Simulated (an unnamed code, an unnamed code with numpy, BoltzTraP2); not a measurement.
# MgPbO2 (invented, alpha-NaFeO2 type): deformation potentials from strained cells

Aim: how do the band edges of MgPbO2 (invented, alpha-NaFeO2 type) move and split under small strains? The cell was relaxed beforehand at this level; its volume lies 1.0 % over that of the starting entry.

Main program and level: unnamed code; DFT PBEsol, scalar-relativistic, plane waves, PAW.

Most raw output is cut from this account.

**1. The starting structure**

Symmetry: R-3m, No. 166, trigonal system. Conventional cell: a = 3.277 Å, b = 3.277 Å, c = 17.031 Å, α = 90.00°, β = 90.00°, γ = 120.00°. Nearest to Mg lie 6 O at 2.19 Å. Nearest to Pb lie 6 O at 2.56 Å. O has 3 Mg at 2.19 Å and 3 Pb at 2.56 Å nearest. Farther neighbours and most contacts between anions are not listed.

Structure file:

```cif
data_structure
_symmetry_space_group_name_H-M 'R-3m:H'
_symmetry_Int_Tables_number 166
_cell_length_a 3.2771
_cell_length_b 3.2771
_cell_length_c 17.0309
_cell_angle_alpha 90.000
_cell_angle_beta 90.000
_cell_angle_gamma 120.000
_cell_volume 158.40
loop_
_atom_site_label
_atom_site_type_symbol
_atom_site_symmetry_multiplicity
_atom_site_Wyckoff_symbol
_atom_site_fract_x
_atom_site_fract_y
_atom_site_fract_z
_atom_site_occupancy
Mg1 Mg 3 a 0.00000 0.00000 0.00000 1
Pb1 Pb 3 b 0.66667 0.33333 0.83333 1
O1 O 6 c 0.33333 0.66667 0.93490 1
```

**2. Tighter thresholds**

The runs that follow take small differences, which need a base closer to rest than an ordinary relaxation gives.

input.yaml

```yaml
crystal:
  lattice:
    - [1.6385577349, 0.9460219233, 5.6769535292]
    - [-1.6385577349, 0.9460219233, 5.6769535292]
    - [0.0, -1.8920433247, 5.6769536162]
  atoms:
    - { symbol: Mg, position: [1.0, 0.0, 0.0] }
    - { symbol: Pb, position: [0.5, 0.5, 0.5] }
    - { symbol: O, position: [0.2682381955, 0.2682381955, 0.2682381955] }
    - { symbol: O, position: [0.7317618045, 0.7317618045, 0.7317618045] }
kpoints:
  mp_grid: { grid: [9, 9, 9] }
hamiltonian:
  xc: pbesol
scf:
  occupations: { method: fixed }
output:
  forces: true
  stress: true
  eigenvalues: true
  write_density: true
  write_potential: true
  elf: true
  volumetric_format: npy
relax:
  adjacent_minimum: "off"
  f_tol: 0.001
  max_steps: 60
  cell: { stress_tol: 0.01 }
```

Command:

```
dft run input.yaml --threads 2 --pin off --max-ram 5120MiB --backend cpu --events-out ev --progress --plain --runs-dir out
```

It took 17 s on 2 threads of Arm Neoverse V1, shared host; peak memory 0.4 GiB.

Little changed from the start: no atom moved by 0.005 Å and no cell edge by 0.1 %.

This step gave:

- free energy: -14790.2797 eV
- pressure: 0.003114 GPa
- energy per atom: -3697.5699 eV
- volume per atom: 13.20 Å³
- VBM k: 0.4444, 0.4444, 0.4444
- CBM k: 0, 0.4444, 0.4444
- gap on the ground-state mesh: 0.6059 eV
- direct gap on the ground-state mesh: 1.517 eV

**3. Effective masses**

The curvature is taken from levels at small steps around each extremum, in 13 directions and at two step lengths.

input.yaml

```yaml
crystal:
  lattice:
    - [1.6382847212, 0.9458642988, 5.6769799436]
    - [-1.6382847212, 0.9458642988, 5.6769799436]
    - [0.0, -1.8917280756, 5.6769800306]
  atoms:
    - { symbol: Mg, position: [1.0, 0.0, 0.0] }
    - { symbol: Pb, position: [0.5, 0.5, 0.5] }
    - { symbol: O, position: [0.2682486343, 0.2682486343, 0.2682486343] }
    - { symbol: O, position: [0.7317513657, 0.7317513657, 0.7317513657] }
kpoints:
  mp_grid: { grid: [9, 9, 9] }
hamiltonian:
  xc: pbesol
scf:
  occupations: { method: gaussian, width: 0.01 }
  n_extra_bands: 10
output:
  eigenvalues: true
  eigenstates:
    kpoints:
      - [0.0, -0.5, -0.5]
      - [0.002085929, -0.502085929, -0.5]
      - [0.001204312, -0.498795688, -0.502408623]
      - [0.007228155, -0.492771845, -0.492771845]
      - [0.002326552, -0.500623397, -0.501703154]
      - [0.000623397, -0.502326552, -0.498296846]
      - [0.006586052, -0.496363897, -0.494888922]
      - [-0.003636103, -0.506586052, -0.505111078]
      [... 204 more points cut here ...]
checkpoint:
  read: start.run
  write: ck
  compress: false
  write_wavefunctions: false
  write_every: 100000
```

Wall time 7.7 s (2 threads); peak memory 0.39 GiB; 15 s of CPU time.

Numbers from this step:

```yaml
gap: 0.401 eV
least_direct_gap_at_the_extrema: 1.348 eV
```

Principal masses from central differences at 0.008 and 0.03 1/Å; none where several bands meet, where no mass tensor could be fitted or where the gap at the point is too small for a parabola. Band extrema:

| band | point | k1 | k2 | k3 | valleys in the zone | degeneracy | E - E_VBM (eV) | direct gap there (eV) | m1 (m_e) | m2 (m_e) | m3 (m_e) | DOS mass of one valley (m_e) | conductivity mass (m_e) | non-parabolicity (1/eV) |
| --- | --- | --- | --- | --- | --- | --- | --- | --- | --- | --- | --- | --- | --- | --- |
| conduction | F | 0 | -0.5 | -0.5 | 3 | 1 | 0.401 | 2.186 | 0.257 | 0.441 | 0.625 | 0.414 | 0.387 | - |
| conduction | T | -0.5 | -0.5 | -0.5 | 1 | 1 | 1.348 | 1.348 | 0.171 | 0.246 | 0.246 | 0.218 | 0.215 | - |
| valence | T | -0.5 | -0.5 | -0.5 | 1 | 1 | 0 | 1.348 | 0.135 | 1.8 | 1.8 | 0.759 | 0.351 | - |
| valence | Γ-S_0 0.65 | 0 | 0.2237 | -0.2237 | 6 | 1 | -0.4011 | 2.363 | 0.51 | 1.14 | 2.37 | 1.11 | 0.92 | - |

The refined gap is 0.401 eV, 205 meV under the value on the ground-state mesh, which misses an extremum. Spin–orbit coupling is left out, and with these heavy atoms it can move the edges and change the masses.

**4. Strained cell: uniform, +0.5 %**

Uniform scaling of the cell gives the volume potentials and the stiffness against it.

The cell differs from the one that the last finished run ended in (a 5.984 → 6.014 Å, b 5.984 → 6.014 Å, c 5.984 → 6.014 Å).

input.yaml

```yaml
crystal:
  lattice:
    - [1.6464761448, 0.9505936203, 5.7053648433]
    - [-1.6464761448, 0.9505936203, 5.7053648433]
    - [0.0, -1.901186716, 5.7053649307]
  atoms:
    - { symbol: Mg, position: [1.0, 0.0, 0.0] }
    - { symbol: Pb, position: [0.5, 0.5, 0.5] }
    - { symbol: O, position: [0.2682486343, 0.2682486343, 0.2682486343] }
    - { symbol: O, position: [0.7317513657, 0.7317513657, 0.7317513657] }
kpoints:
  mp_grid: { grid: [9, 9, 9] }
hamiltonian:
  xc: pbesol
scf:
  occupations: { method: gaussian, width: 0.01 }
  n_extra_bands: 7
output:
  forces: true
  stress: true
  eigenvalues: true
  eigenstates:
    kpoints: [[0.0, 0.5, 0.5], [0.5, 0.0, 0.5], [0.5, 0.5, 0.0], [0.5, 0.5, 0.5]]
  write_potential: true
  volumetric_format: npy
relax:
  adjacent_minimum: "off"
  f_tol: 0.002
  max_steps: 30
```

Elapsed: 9.3 s, on 2 threads; peak memory 0.4 GiB.

No atom moved by 0.005 Å in the relaxation.

From the run's Fermi level; bands 1 to 18 are filled. Levels at the listed points:

| k1 | k2 | k3 | band 16 (eV) | band 17 (eV) | band 18 (eV) | band 19 (eV) | band 20 (eV) | band 21 (eV) |
| --- | --- | --- | --- | --- | --- | --- | --- | --- |
| 0 | 0.5 | 0.5 | -2.533 | -2.022 | -1.977 | 0.2053 | 5.484 | 5.86 |
| 0.5 | 0 | 0.5 | -2.533 | -2.022 | -1.977 | 0.2053 | 5.484 | 5.86 |
| 0.5 | 0.5 | 0 | -2.533 | -2.022 | -1.977 | 0.2053 | 5.484 | 5.86 |
| 0.5 | 0.5 | 0.5 | -1.752 | -1.752 | -0.2277 | 1.09 | 6.958 | 8.541 |

The pressure is -1.72 GPa.

**5. Strained cell: uniform, -0.5 %**

The opposite sign, so that central differences cancel the even orders.

The cell differs from the one that the last finished run ended in (a 6.014 → 5.954 Å, b 6.014 → 5.954 Å, c 6.014 → 5.954 Å).

Edit input.yaml of step 4 so:

```diff
@@ -2,5 +2,5 @@
   lattice:
-    - [1.6464761448, 0.9505936203, 5.7053648433]
-    - [-1.6464761448, 0.9505936203, 5.7053648433]
-    - [0.0, -1.901186716, 5.7053649307]
+    - [1.6300932976, 0.9411349773, 5.6485950439]
+    - [-1.6300932976, 0.9411349773, 5.6485950439]
+    - [0.0, -1.8822694352, 5.6485951304]
   atoms:
```

Elapsed: 8.6 s, on 2 threads; peak memory 0.39 GiB.

No atom moved by 0.005 Å in the relaxation.

From the run's Fermi level; bands 1 to 18 are filled. Levels at the listed points:

| k1 | k2 | k3 | band 16 (eV) | band 17 (eV) | band 18 (eV) | band 19 (eV) | band 20 (eV) | band 21 (eV) |
| --- | --- | --- | --- | --- | --- | --- | --- | --- |
| 0 | 0.5 | 0.5 | -2.543 | -2.09 | -2.019 | 0.1694 | 5.616 | 5.982 |
| 0.5 | 0 | 0.5 | -2.543 | -2.09 | -2.019 | 0.1694 | 5.616 | 5.982 |
| 0.5 | 0.5 | 0 | -2.543 | -2.09 | -2.019 | 0.1694 | 5.616 | 5.982 |
| 0.5 | 0.5 | 0.5 | -1.806 | -1.806 | -0.1989 | 1.182 | 7.059 | 8.775 |

The pressure is 1.85 GPa.

**6. Strained cell: along x, +0.5 %**

A stretch along x gives the potentials and stresses for that axis.

Edit input.yaml of step 5 so:

```diff
@@ -2,5 +2,5 @@
   lattice:
-    - [1.6300932976, 0.9411349773, 5.6485950439]
-    - [-1.6300932976, 0.9411349773, 5.6485950439]
-    - [0.0, -1.8822694352, 5.6485951304]
+    - [1.6464761448, 0.9458642988, 5.6769799436]
+    - [-1.6464761448, 0.9458642988, 5.6769799436]
+    - [0.0, -1.8917280756, 5.6769800306]
   atoms:
```

It took 27 s on 2 threads; peak memory 0.49 GiB; 53 s of CPU time.

Hardly anything moved in the relaxation; the energy changed by under 0.2 meV an atom.

From the run's Fermi level; bands 1 to 18 are filled. Levels at the listed points:

| k1 | k2 | k3 | band 16 (eV) | band 17 (eV) | band 18 (eV) | band 19 (eV) | band 20 (eV) | band 21 (eV) |
| --- | --- | --- | --- | --- | --- | --- | --- | --- |
| 0 | 0.5 | 0.5 | -2.531 | -2.048 | -1.996 | 0.2091 | 5.523 | 5.928 |
| 0.5 | 0 | 0.5 | -2.531 | -2.048 | -1.996 | 0.2091 | 5.523 | 5.928 |
| 0.5 | 0.5 | 0 | -2.543 | -2.063 | -1.987 | 0.192 | 5.508 | 5.83 |
| 0.5 | 0.5 | 0.5 | -1.784 | -1.778 | -0.2173 | 1.106 | 6.988 | 8.556 |

**7. Strained cell: along x, -0.5 %**

The same strain reversed: the difference of the two runs gives the linear term.

Edit input.yaml of step 6 so:

```diff
@@ -2,4 +2,4 @@
   lattice:
-    - [1.6464761448, 0.9458642988, 5.6769799436]
-    - [-1.6464761448, 0.9458642988, 5.6769799436]
+    - [1.6300932976, 0.9458642988, 5.6769799436]
+    - [-1.6300932976, 0.9458642988, 5.6769799436]
     - [0.0, -1.8917280756, 5.6769800306]
```

Wall time 27 s (2 threads); peak memory 0.49 GiB; 53 s of CPU time.

No atom moved by 0.005 Å in the relaxation.

From the run's Fermi level; bands 1 to 18 are filled. Levels at the listed points:

| k1 | k2 | k3 | band 16 (eV) | band 17 (eV) | band 18 (eV) | band 19 (eV) | band 20 (eV) | band 21 (eV) |
| --- | --- | --- | --- | --- | --- | --- | --- | --- |
| 0 | 0.5 | 0.5 | -2.538 | -2.057 | -1.993 | 0.1734 | 5.583 | 5.921 |
| 0.5 | 0 | 0.5 | -2.538 | -2.057 | -1.993 | 0.1734 | 5.583 | 5.921 |
| 0.5 | 0.5 | 0 | -2.526 | -2.042 | -2.003 | 0.1904 | 5.598 | 6.021 |
| 0.5 | 0.5 | 0.5 | -1.772 | -1.766 | -0.2026 | 1.171 | 7.035 | 8.697 |

**8. Strained cell: along z, +0.5 %**

A stretch along z gives the potentials and stresses for that axis.

Edit input.yaml of step 7 so:

```diff
@@ -2,5 +2,5 @@
   lattice:
-    - [1.6300932976, 0.9458642988, 5.6769799436]
-    - [-1.6300932976, 0.9458642988, 5.6769799436]
-    - [0.0, -1.8917280756, 5.6769800306]
+    - [1.6382847212, 0.9458642988, 5.7053648433]
+    - [-1.6382847212, 0.9458642988, 5.7053648433]
+    - [0.0, -1.8917280756, 5.7053649307]
   atoms:
```

Elapsed: 6.6 s, on 2 threads; peak memory 0.4 GiB; 13 s of CPU time.

From the run's Fermi level; bands 1 to 18 are filled. Levels at the listed points:

| k1 | k2 | k3 | band 16 (eV) | band 17 (eV) | band 18 (eV) | band 19 (eV) | band 20 (eV) | band 21 (eV) |
| --- | --- | --- | --- | --- | --- | --- | --- | --- |
| 0 | 0.5 | 0.5 | -2.529 | -2.019 | -1.978 | 0.1837 | 5.555 | 5.922 |
| 0.5 | 0 | 0.5 | -2.529 | -2.019 | -1.978 | 0.1837 | 5.555 | 5.922 |
| 0.5 | 0.5 | 0 | -2.529 | -2.019 | -1.978 | 0.1837 | 5.555 | 5.922 |
| 0.5 | 0.5 | 0.5 | -1.737 | -1.737 | -0.2108 | 1.156 | 7.007 | 8.686 |

**9. Strained cell: along z, -0.5 %**

Edit input.yaml of step 8 so:

```diff
@@ -2,5 +2,5 @@
   lattice:
-    - [1.6382847212, 0.9458642988, 5.7053648433]
-    - [-1.6382847212, 0.9458642988, 5.7053648433]
-    - [0.0, -1.8917280756, 5.7053649307]
+    - [1.6382847212, 0.9458642988, 5.6485950439]
+    - [-1.6382847212, 0.9458642988, 5.6485950439]
+    - [0.0, -1.8917280756, 5.6485951304]
   atoms:
```

It took 7.7 s on 2 threads; peak memory 0.39 GiB.

From the run's Fermi level; bands 1 to 18 are filled. Levels at the listed points:

| k1 | k2 | k3 | band 16 (eV) | band 17 (eV) | band 18 (eV) | band 19 (eV) | band 20 (eV) | band 21 (eV) |
| --- | --- | --- | --- | --- | --- | --- | --- | --- |
| 0 | 0.5 | 0.5 | -2.546 | -2.093 | -2.019 | 0.1915 | 5.543 | 5.92 |
| 0.5 | 0 | 0.5 | -2.546 | -2.093 | -2.019 | 0.1915 | 5.543 | 5.92 |
| 0.5 | 0.5 | 0 | -2.546 | -2.093 | -2.019 | 0.1915 | 5.543 | 5.92 |
| 0.5 | 0.5 | 0.5 | -1.819 | -1.819 | -0.2159 | 1.114 | 7.01 | 8.628 |

**10. Deformation potentials**

Levels of different cells share no zero. Differences between bands need none; single edges are taken against a deep semicore band.

This step: DFT PBEsol, scalar-relativistic, plane waves, PAW (unnamed code with numpy post-processing).

Numbers from this step:

* modulus for uniform scaling (Voigt): 118.9 GPa
* conduction volume potential: 4.172 eV, from the deepest semicore band
* valence volume potential: 2.017 eV, from the deepest semicore band
* longitudinal constants: 180.8, 180.8, 247.7 GPa, along x, y and z of the run's Cartesian frame, ions relaxed
* effective acoustic potentials: 6.72, 3.77 eV, electrons and holes, as the scattering model takes them: the volume part, with a shear part where a uniaxial potential or b and d were obtained; below cubic symmetry the r.m.s. over the strain directions that were run, each counted once
* bulk modulus: 116.7 GPa
* volume deformation potential of the gap: 2.155 eV, dE_gap/dlnV
* pressure coefficient of the gap: -22.9 meV/GPa

Central differences at +-0.005; hydro per unit volume strain; mean over a degenerate set; potential at the nuclei: smooth potential under a Gaussian of 0.2 Å, mean over atoms; neither reference gives absolute potentials. Deformation, by row:

| strain | band | point | kx (Å⁻¹) | ky (Å⁻¹) | kz (Å⁻¹) | dE/d(strain), from the electrostatic potential at the nuclei (eV) | the same from the deepest semicore band (eV) | lowest branch less the mean (eV) | highest branch less the mean (eV) |
| --- | --- | --- | --- | --- | --- | --- | --- | --- | --- |
| hydro | conduction | F | 0.959 | 0.554 | -0.369 | - | 4.172 | - | - |
| hydro | valence | T | 0 | 0 | -0.553 | - | 2.017 | - | - |
| xx | conduction | F | 0.959 | 0.554 | -0.369 | - | 9.508 | - | - |
| xx | conduction | F | 0 | -1.107 | -0.369 | - | 6.104 | - | - |
| xx | valence | T | 0 | 0 | -0.553 | - | 4.469 | - | - |
| zz | conduction | F | 0.959 | 0.554 | -0.369 | - | -4.207 | - | - |
| zz | valence | T | 0 | 0 | -0.553 | - | -2.916 | - | - |

One per cent more volume, by uniform scaling, moves the gap of 0.40 eV by +22 meV.

**11. Summary of results**

* modulus for uniform scaling (Voigt): 118.9 GPa
* conduction volume potential: 4.172 eV, from the deepest semicore band
* valence volume potential: 2.017 eV, from the deepest semicore band
* longitudinal constants: 180.8, 180.8, 247.7 GPa, along x, y and z of the run's Cartesian frame, ions relaxed
* effective acoustic potentials: 6.72, 3.77 eV, electrons and holes, as the scattering model takes them: the volume part, with a shear part where a uniaxial potential or b and d were obtained; below cubic symmetry the r.m.s. over the strain directions that were run, each counted once
* bulk modulus: 116.7 GPa
* volume deformation potential of the gap: 2.155 eV, dE_gap/dlnV
* pressure coefficient of the gap: -22.9 meV/GPa

**Reading.** The gap changes by 2.15 eV per unit of uniform volume strain, and by -23 meV per GPa of hydrostatic pressure. Uniform shrinking of the cell narrows the gap. Pressure strains the axes unevenly, so the pressure coefficient follows from the strain along each axis and is not the volume potential over the bulk modulus. Differences between bands need no reference. Shifts of a single edge depend on the reference, and the one used here is not absolute. Spin–orbit coupling is left out, which can shift and split bands of the heavier elements. The structure was built on a prototype and is not known to exist; its stability against other structures was not tested. Heavy hole masses rest on level differences of a few meV, which the changing plane-wave count disturbs at this cutoff; they can be off by a quarter. Below cubic symmetry pressure strains the axes unequally, so the pressure coefficient is built from the potentials along the axes and differs from −a/B.

[Launcher and loader lines and one remark on files are left out of these logs.]

[Logs are printed without paths, hosts, clocks, repeated set-up lines and the standing remarks that a program may print on its own settings, such as how far it seeks lower states.]

[Hosts, paths, dates, database ids (printed as entryN), source tags and the programs' standing remarks are cut or masked in the printed files.]
